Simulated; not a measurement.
## Be(0001): dipole of the cell against applied field, fitted and tested on a withheld row

System: Be(0001), 7 Be in the cell. Cell as run: a = 2.290, b = 2.290, c = 28.765 Å, angles 90.0, 90.0, 60.0°, 7 atoms. From the study “How Be(0001) screens a field”.

Method: plane-wave DFT, LDA, built-in PAW; screening of a field by a metal slab. The program's warnings: xc potential rough in thin density. The atoms are held at bulk positions with the tabulated experimental lattice constant.

Results; the value marked ? is withheld:

```
applied field (V/Å)  dipole of the cell (e·Å)
               -0.2                   -0.0685
               -0.1                   -0.0343
              -0.05                   -0.0171
                  0                    0.0000
               0.05                    0.0171
                0.1                         ?
                0.2                    0.0685
                0.4                    0.1371
```

**Question.** Choose a law, fit it, and give the withheld dipole of the cell (applied field = 0.1 V/Å).

**Law.** In a weak field the induced dipole is proportional to the field, so the points should lie on a straight line whose intercept is the permanent dipole. In symbols, p = c0 + c1 F, with dipole of the cell in e·Å.

**Fit.** Least squares on 7 rows: the means are 0.0428571 for F and 0.0146857 for the value; the sums about the means are Sxx = 0.242143 and Sxy = 0.0829743. So c1 = Sxy/Sxx = 0.342667 and c0 = 0.0146857 − c1 × 0.0428571 = 0.

```
applied field (V/Å)  computed       fit  computed − fit
               -0.2   -0.0685  -0.06853         0.00003
               -0.1   -0.0343  -0.03427        -0.00003
              -0.05   -0.0171  -0.01713         0.00003
                  0    0.0000   0.00000         0.00000
               0.05    0.0171   0.01713        -0.00003
                0.2    0.0685   0.06853        -0.00003
                0.4    0.1371   0.13707         0.00003
```

The slope, 0.343 e Å²/V, is the response of the cell; times 14.40 eV Å it is a polarisability volume α of 4.93 Å³. Over the cell's area of 4.542 Å², 4πα/A = 13.7 Å, which in a slab model is d (1 − 1/ε).

**Prediction.** At applied field = 0.1 V/Å the law predicts 0.03427 e·Å. The computed value is 0.0343 e·Å, within one unit of its last digit of the prediction. The row lies between fitted rows, so this is an interpolation. The miss is of the size of the rounding of the printed values.

Wall times in the study that this comes from, which may hold more runs than are used here (SCF, LDA, Be, 7 atoms, k-mesh 24×24×1, cutoff 420 eV): 8 runs, 15 to 25 s each, on 2 threads of AMD EPYC 7R43 (Zen 3), shared host.

[Logs are printed without paths, hosts, clocks, repeated set-up lines and the standing remarks that a program may print on its own settings, such as how far it seeks lower states.]

[Hosts, paths, dates, database ids (printed as entryN), source tags and the programs' standing remarks are cut or masked in the printed files.]

[Maps of the electrostatic potential energy from the program leave out the sawtooth potential of an applied field or a dipole correction, so their vacuum need not be flat; planar profiles and work functions include it.]
